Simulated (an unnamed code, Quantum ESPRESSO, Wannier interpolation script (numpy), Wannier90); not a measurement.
# 1T MoF2 monolayer: intrinsic spin Hall effect, part 2 of 2

How well does 1T MoF2 monolayer turn a charge current into a spin current?

unnamed code; PBE with U = 2 eV on Mo, plane waves, spinors with spin–orbit coupling; Wannier interpolation.

So far. Step 4 (Self-consistent run): The largest moment falls to 0.12 μB, under the 0.15 μB that was set as the limit, so the next steps treat the state as non-magnetic and average over time reversal. Step 5 (Topological invariants): All planes carry Chern number 0, so the filled bands give no quantised Hall current. But these bands overlap the next ones in energy by 2.65 eV, so the system conducts: the index belongs to the lowest 28 bands, and no quantised response follows.

## (6) Wannier functions

Level of this step: PBE+U plane-wave DFT on spinors with spin-orbit coupling, norm-conserving fully relativistic potentials; Wannier functions (unnamed code).

Hall sums need up to millions of k-points, far too many to solve directly. Wannier functions carry the Hamiltonian from a coarse mesh to any point. States in the frozen window are kept exactly on the mesh, and the wide outer window gives the s and p orbitals states to project on.

Trial orbitals: Mo 5s, Mo 4d, F 2s and F 2p (28 spinor functions). The windows are counted from the Fermi energy of the run before: outer to 16.3 eV above it, frozen to 1.8 eV.

File input.yaml:

```yaml
crystal:
  lattice:
    - [2.793346528, 0.0, 0.0]
    - [-1.396673264, 2.4191090549, 0.0]
    - [0.0, 0.0, 15.43]
  atoms:
    - { symbol: Mo, position: [0.0, 0.0, 0.5], spin: 2.0, spin_axis: [0.0, 0.0, 1.0] }
    - { symbol: F, position: [0.3333333333, 0.6666666667, 0.5955154622] }
    - { symbol: F, position: [0.6666666667, 0.3333333333, 0.4044845378] }
kpoints:
  mp_grid: { grid: [9, 9, 1] }
scf:
  occupations: { method: fermi_dirac, width: 0.05 }
  n_extra_bands: 10
  max_iter: 120
hamiltonian:
  xc: pbe
  pseudopotentials: { kind: nc_fr }
  hubbard: { sites: [{ species: Mo, l: d, u_eff: 2.0 }] }
magnetization:
  noncollinear: true
  spin_orbit: true
basis:
  ecutwfc: 910.0
checkpoint:
  read: ck
  post_process_only: true
output:
  wannier:
    kmesh: [6, 6, 1]
    projections:
      - { species: Mo, l: s, shell: 5 }
      - { species: Mo, l: d, shell: 4 }
      - { species: F, l: s, shell: 2 }
      - { species: F, l: p, shell: 2 }
    seedname: w
    disentanglement: { window: [-25.2, 17.14], frozen_window: [-25.2, 2.6] }
```

Run with:

```
$ dft run input.yaml --threads 4 --pin off --max-ram 10240MiB --backend cpu --events-out ev --progress --plain --runs-dir out
```

Numbers of over 12 decimals in the logs are rounded to 6 here.

The program printed:

```text
[...]
davidson cushion auto → off  (block headroom 10 ≥ Hubbard manifold empty extent 5; pin scf.eigensolver.cushion to override)
Crystal: 3 atoms, lattice volume = 104.267 Å³
Basis set: ecut = 910 eV, 6435 PW (Γ)
Bands: 38, of which v1, the nominal top of the filled ones, is band 28 counted from 1 (27 counted from 0)
Symmetry: 6 space group operations + 6 with time reversal
[...]
k-points: 12 of 81 (time reversal used)
Projection manifold: j_resolved (fully-relativistic pseudo-atomic orbitals)
[...]
SCF 1: post-processed at a frozen density
[...]
WARN: eigensolver did not converge (k=0): 2 band(s) unlocked after 20 sweeps at ethr=1.70e-12 eV (storage-precision floor; scheduled 1.00e-12 eV) (lowest unlocked band 36, counted from 0; max residual 3.45e-2 eV among the unlocked bands, 3.45e-2 eV over every band; other slots of this pass that fall short are told together in one closing line; warning suppressed until the next SCF loop or pass starts)
WARN: eigensolver did not converge in 9 slots of this pass, the one above among them; of largest residual over every band (k=4): 2 band(s) unlocked (lowest unlocked band 36, counted from 0; max residual 3.22e-1 eV among the unlocked bands, 3.22e-1 eV over every band); of lowest unlocked band (k=3): band 34
the Wannier pass solved 9 of the 36 points of its mesh, and has the states at the others by symmetry: states obtained by the crystal's operations at points that were solved too leave a residual of 3.93e-13 eV (read by the count's bands and the next), within 8.33e-6 eV
[...]
post-processed at a frozen density (a non-self-consistent diagonalisation pass)
Frozen density: held to its close (this run's Kohn–Sham map moves it by 1.006 times the closing residual that it is held to, a close tighter than 2.5e-8 e/Å³ being held as that figure; up to 4 times is held)
Magnetization: |M| = 0.1634 μB,  M = (+0.0000, +0.0000, +0.1634) μB
Absolute magnetization: 0.1655 μB (∫|m|)
  site 0: m = (+0.0000, -0.0000, +0.1035) μB, |m| = 0.1035 μB  (R = 0.90 Å)
  site 1: m = (+0.0000, -0.0000, +0.0038) μB, |m| = 0.0038 μB  (R = 0.90 Å)
  site 2: m = (+0.0000, +0.0000, +0.0038) μB, |m| = 0.0038 μB  (R = 0.90 Å)
Free energy (F): -3251.981674 eV
[...]
Internal energy: -3251.973086 eV  (E = F + TS)
E sigma→0 (E₀):  -3251.977380 eV
Entropy (-TS):   -0.008588 eV (-2.863 meV/atom)
Fermi energy:    0.828857 eV
[...]
--- Hubbard shell moments (per corrected site; Tr N, ν in electrons; μ in μ_B) ---
  shell 0: Tr N=4.7933  μ_S=(+0.0000, -0.0000, +0.1506)  μ_L=(-0.0000, -0.0000, -0.0049)  μ=(-0.0000, -0.0000, +0.1456)  ν=0.0643 along (+0.000, -0.000, +1.000)
--- Band table (eV; the first three rows and the last of 12) ---
  k-point 0: bands = [... 24 lower, -2.4553, -2.1742, -0.6991, -0.5626, -0.5208, -0.3887, 2.6892, 2.7464, ... 6 higher]
  k-point 1: bands = [... 24 lower, -2.2644, -1.9767, -0.8896, -0.7526, -0.2911, -0.1559, 2.5890, 2.6488, ... 6 higher]
  k-point 2: bands = [... 24 lower, -2.2977, -2.0772, -0.7023, -0.4718, 0.5743, 0.7138, 2.3782, 2.4372, ... 6 higher]
  k-point 11: bands = [... 24 lower, -0.5462, -0.4511, -0.4213, -0.3366, 1.3110, 1.7147, 3.0005, 3.0297, ... 6 higher]
```

Elapsed: 71 s, on 4 threads of Arm Neoverse V1, shared host; peak memory 1.5 GiB; 4.6 min of CPU time.

The run warns that some states missed the solver's threshold; the test on the path below shows whether that reached the model.

The run wrote the overlaps, projections and energies for the next step.

## (7) Interpolation on dense meshes

The spin Berry curvature peaks sharply where spin–orbit coupling splits states near the Fermi energy, so the sum is repeated on finer meshes, and a temperature smooths the occupation step.

A script picks the subspace from the projections, lowers the spread by a short descent, and takes spin and orbital operators from the orthonormalised projections. Pairs of states closer than 0.02 eV are damped in the spin and orbital sums (the key broadening serves the optics alone). Meshes are rounded to multiples of the Wannier mesh, and the results are averaged over the point group, which imposes its zeros and equalities. The tops of the windows are set anew from the energies on the Wannier mesh. The cell holds 15.4 Å along the normal, vacuum included. Logs give S/cm of that cell; tables and results give the sheet's conductance, and components with a current or field along the normal have no meaning. The axis is that of the majority spin, which the programs print as a positive magnetization.

File berry.in:

```
seed = w
model = projections
fermi_energy = 0.82886
temperature = 100
threads = 4
electrons = 20
meshes = 66 66 1  144 144 1  216 216 1
reduce_mesh = true
outer_window = -25.2 16.47
frozen_window = -25.2 2.85
subspace_iterations = 15
spread_steps = 150
start = atomic
broadening = 0.1
bands_file = bands.tsv
path = 0 0 0  0.5 0 -0  0.33333333 0.33333333 0  0 0 0
check_window = 1.5
```

Run with:

```
$ python berry.py berry.in
```

The program printed:

```text
Wannier interpolation of Berry-phase quantities

 bands 64, functions 28, k-points 36 (6 6 1), neighbours 8
 states in the outer window: 44 to 54; frozen: 22 to 24
 subspace: Omega_I = 20.3357 A^2 after 15 iterations; least singular value of the projections 2.13e-01; spread descent 150 steps; share on the trial orbitals 0.9928
 total spread 22.5466 A^2
   n      centre (A)                     spread (A^2)
   1    0.0000    0.0000    7.7150     1.2075
   2    0.0000    0.0000    7.7150     1.1895
   3    0.0000    0.0000    7.7150     2.3515
   4    0.0000    0.0000    7.7150     2.3650
   5    0.0000    0.0000    7.7150     0.9857
   6    0.0000    0.0000    7.7150     0.9853
[...]
sums are averaged over 24 operations of the point group (12 with time reversal)
 Fermi level of the model for 20 electrons at 100 K: 1.0691 eV (+240 meV from the typed one)

 bands on the path within 1.5 eV of the Fermi level: miss against the run's own, r.m.s. 53.5 meV, largest 217 meV (316 levels)
 model ready after 6 s

 anomalous Hall conductivity at the Fermi level (S/cm)
   mesh            T = 0: yz          zx          xy    |  T: yz          zx          xy       seconds   points summed
   66   66    1          0.0         0.0         0.0  |         0.0         0.0         0.0       1.8      4356
  144  144    1          0.0         0.0         0.0  |         0.0         0.0         0.0       1.0      2196
  216  216    1          0.0         0.0         0.0  |         0.0         0.0         0.0       1.9      4572
 mesh 66 66 1: spin Hall z:xy x:yz y:zx      17.2       0.7      -4.7; orbital     918.8    -140.4    -240.1; Nernst   0.000   0.000   0.000
 mesh 144 144 1: spin Hall z:xy x:yz y:zx      16.9       0.6      -4.7; orbital     920.2    -140.5    -239.7; Nernst   0.000   0.000   0.000
 mesh 216 216 1: spin Hall z:xy x:yz y:zx      17.2       0.6      -4.7; orbital     921.5    -140.5    -240.1; Nernst   0.000   0.000   0.000
 largest part removed by the averaging on the shifted mesh 66 66 1 (noise of model and mesh): ahc 9, shc 2, ohc 4

 at the Fermi level, T = 100 K: states below 19.999, density of states 0.586 /eV a cell
[...]
plasma energies xx yy zz (eV):    4.558    4.558    0.000
[...]
spin Hall conductivity ((hbar/e) S/cm); rows current, columns field
   x        -7.4        0.0        0.0
             0.0        7.4        0.6
             0.0        4.7        0.0
   y         0.0        7.4       -0.6
             7.4        0.0        0.0
            -4.7        0.0        0.0
   z         0.0       17.2        0.0
           -17.2        0.0        0.0
             0.0        0.0        0.0
 orbital (atom-centred) Hall conductivity ((hbar/e) S/cm); rows current, columns field
   x       206.8        0.0        0.0
             0.0     -206.8     -140.5
             0.0      240.1        0.0
   y         0.0     -206.8      140.5
          -206.8        0.0        0.0
          -240.1        0.0        0.0
   z         0.0      921.5        0.0
          -921.5        0.0        0.0
             0.0        0.0        0.0
[...]
done after 10 s
```

Run time: 11 s. Hardware: 4 threads; peak memory 0.15 GiB.

The model misses the run's bands near the Fermi energy by more than 50 meV r.m.s. or 400 meV, so its sums are not taken as properties.

This step gave:

```yaml
least_singular_value_of_the_projections: 0.2127
miss_along_the_path_near_the_fermi_energy_r_m_s: 0.05354 eV
miss_along_the_path_near_the_fermi_energy_largest: 0.2166 eV
```

## (8) Outcome

```json
{
 "Hall conductivities": "none obtained"
}
```

No Hall value is taken from this chain: the model missed its limits, as told above.

[Logs and program files are shortened in this print: banners, set-up blocks, solver, clock and traceback lines can be left out without a mark of their own.]

[Logs are printed without paths, hosts, clocks, repeated set-up lines and the standing remarks that a program may print on its own settings, such as how far it seeks lower states.]

[Hosts, paths, dates, database ids (printed as entryN), source tags and the programs' standing remarks are cut or masked in the printed files.]

[Where a cell is said to come from a database of computed structures, the database is the Materials Project.]

[Lattice constants of own cells that a recipe calls measured were typed without a cited source.]

[This study's Quantum ESPRESSO runs used version 7.5.]
